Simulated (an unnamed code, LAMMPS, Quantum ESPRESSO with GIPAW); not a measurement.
# From 17O NMR to local structure in P8O20

The model is a phosphate glass of 28 atoms, P8O20, relaxed by DFT. Its 17O parameters were calculated by GIPAW (PBE, shifts against liquid water), field gradients by PAW.

Simulated spectrum: 17O fast MAS, 18.8 T (108.6 MHz), central transition to second order, lines broadened by 4 ppm; rigid lattice, with dipolar and J couplings and satellite transitions left out.

```tsv
δ (ppm)	intensity
140.7	0.00
135.1	0.00
129.6	0.00
124.1	0.00
118.5	0.02
113.0	0.16
107.5	0.33
101.9	0.68
97.3	1.00
96.4	0.99
90.9	0.91
85.3	0.88
79.8	0.54
74.3	0.39
68.7	0.32
63.2	0.32
57.7	0.30
52.1	0.30
46.6	0.27
41.1	0.25
35.5	0.22
30.0	0.14
24.5	0.10
18.9	0.06
13.4	0.05
7.9	0.03
2.4	0.02
-3.2	0.02
-8.7	0.01
-14.2	0.01
-19.8	0.00
-25.3	0.00
-30.8	0.00
-36.4	0.00
-41.9	0.00
-47.4	0.00
-52.5	0.00
```

Well-separated maxima, weaker and overlapping ones left out (ppm: height): 97.3: 1.00.

```csv
line,δ_iso (ppm),span on the shift scale (ppm),|C_Q| (MHz),η_Q
1,124.1,88.4,9.17,0.40
2,121.9,88.8,9.04,0.31
3,118.5,96.1,9.27,0.41
4,116.2,81.0,4.76,0.03
5,115.0,72.2,5.01,0.20
6,114.5,94.8,9.20,0.40
7,113.6,92.6,9.53,0.35
8,113.5,99.5,9.37,0.31
9,112.7,92.9,9.25,0.32
10,110.7,91.1,9.68,0.15
11,109.0,101.9,9.52,0.25
12,107.5,78.6,4.90,0.07
13,106.5,77.5,4.91,0.07
14,105.0,106.2,9.66,0.27
15,105.0,68.4,5.20,0.16
16,104.4,105.5,9.74,0.19
17,104.1,82.9,4.95,0.09
18,103.0,76.9,5.02,0.06
19,100.9,110.8,10.12,0.23
20,99.6,79.6,4.89,0.10
```

Q: Sort the O atoms by their surroundings.

In the model: bridging P-O-P: lines 1, 2, 3, 6, 7, 8, 9, 10, 11, 14, 16, 19; non-bridging P-O: lines 4, 5, 12, 13, 15, 17, 18, 20. The classes stand apart in shift or in quadrupolar coupling.

| atom | surroundings | mean bond (Å) | bridge angle (°) | δ_iso (ppm) |
| --- | --- | --- | --- | --- |
| O21 | bridging P-O-P | 1.612 | 134 | 124.1 |
| O20 | bridging P-O-P | 1.617 | 135 | 121.9 |
| O19 | bridging P-O-P | 1.614 | 133 | 118.5 |
| O13 | non-bridging P-O | 1.455 | - | 116.2 |
| O22 | non-bridging P-O | 1.453 | - | 115.0 |
| O18 | bridging P-O-P | 1.606 | 134 | 114.5 |
| O10 | bridging P-O-P | 1.610 | 138 | 113.6 |
| O26 | bridging P-O-P | 1.609 | 136 | 113.5 |
| O28 | bridging P-O-P | 1.608 | 137 | 112.7 |
| O11 | bridging P-O-P | 1.598 | 147 | 110.7 |
| O27 | bridging P-O-P | 1.603 | 144 | 109.0 |
| O14 | non-bridging P-O | 1.453 | - | 107.5 |
| O9 | non-bridging P-O | 1.451 | - | 106.5 |
| O24 | bridging P-O-P | 1.596 | 142 | 105.0 |
| O16 | non-bridging P-O | 1.453 | - | 105.0 |
| O23 | bridging P-O-P | 1.604 | 146 | 104.4 |
| O15 | non-bridging P-O | 1.454 | - | 104.1 |
| O12 | non-bridging P-O | 1.454 | - | 103.0 |
| O17 | bridging P-O-P | 1.595 | 149 | 100.9 |
| O25 | non-bridging P-O | 1.453 | - | 99.6 |

Non-bridging oxygens have smaller couplings than bridging ones (mean P_Q 5.0 against 9.6 MHz). Over the 12 sites of class bridging P-O-P, δ_iso falls with the mean bridging angle, by 1.0 ppm for each degree (correlation -0.85). The shares of structural units belong to this one small cell, cooled at 20 K/ps, and are not those of a real glass. In tests on four oxide crystals this set-up gave field gradients 4 to 9 % above those of a second PAW code at oxygen, and 6 % below at Al in corundum. The k mesh (2×2×2, shifted) is coarse and was not converged for this cell. The reference line of 17O has a scatter of 5.0 ppm.

Wall times in the study that this comes from, which may hold more runs than are used here (PBE, P2O5, 28 atoms, k-mesh 2×2×2), on shared hosts:

| program | run | cutoff | hardware | wall time |
| --- | --- | --- | --- | --- |
| unnamed code | SCF and fields at the nuclei | 420 eV | 4 threads of Arm Neoverse V1 | 13 s |

Each time is that of one step. Some steps read the files of earlier runs, which need not all be listed here.

[Logs are printed without paths, hosts, clocks, repeated set-up lines and the standing remarks that a program may print on its own settings, such as how far it seeks lower states.]

[Hosts, paths, dates, database ids (printed as entryN), source tags and the programs' standing remarks are cut or masked in the printed files.]

[Where a shifted k mesh is named, it is that of the shielding runs; field gradients and relaxations by the unnamed code can have run on the unshifted mesh.]

[This study's Quantum ESPRESSO runs used a patched development version (8.0dev).]
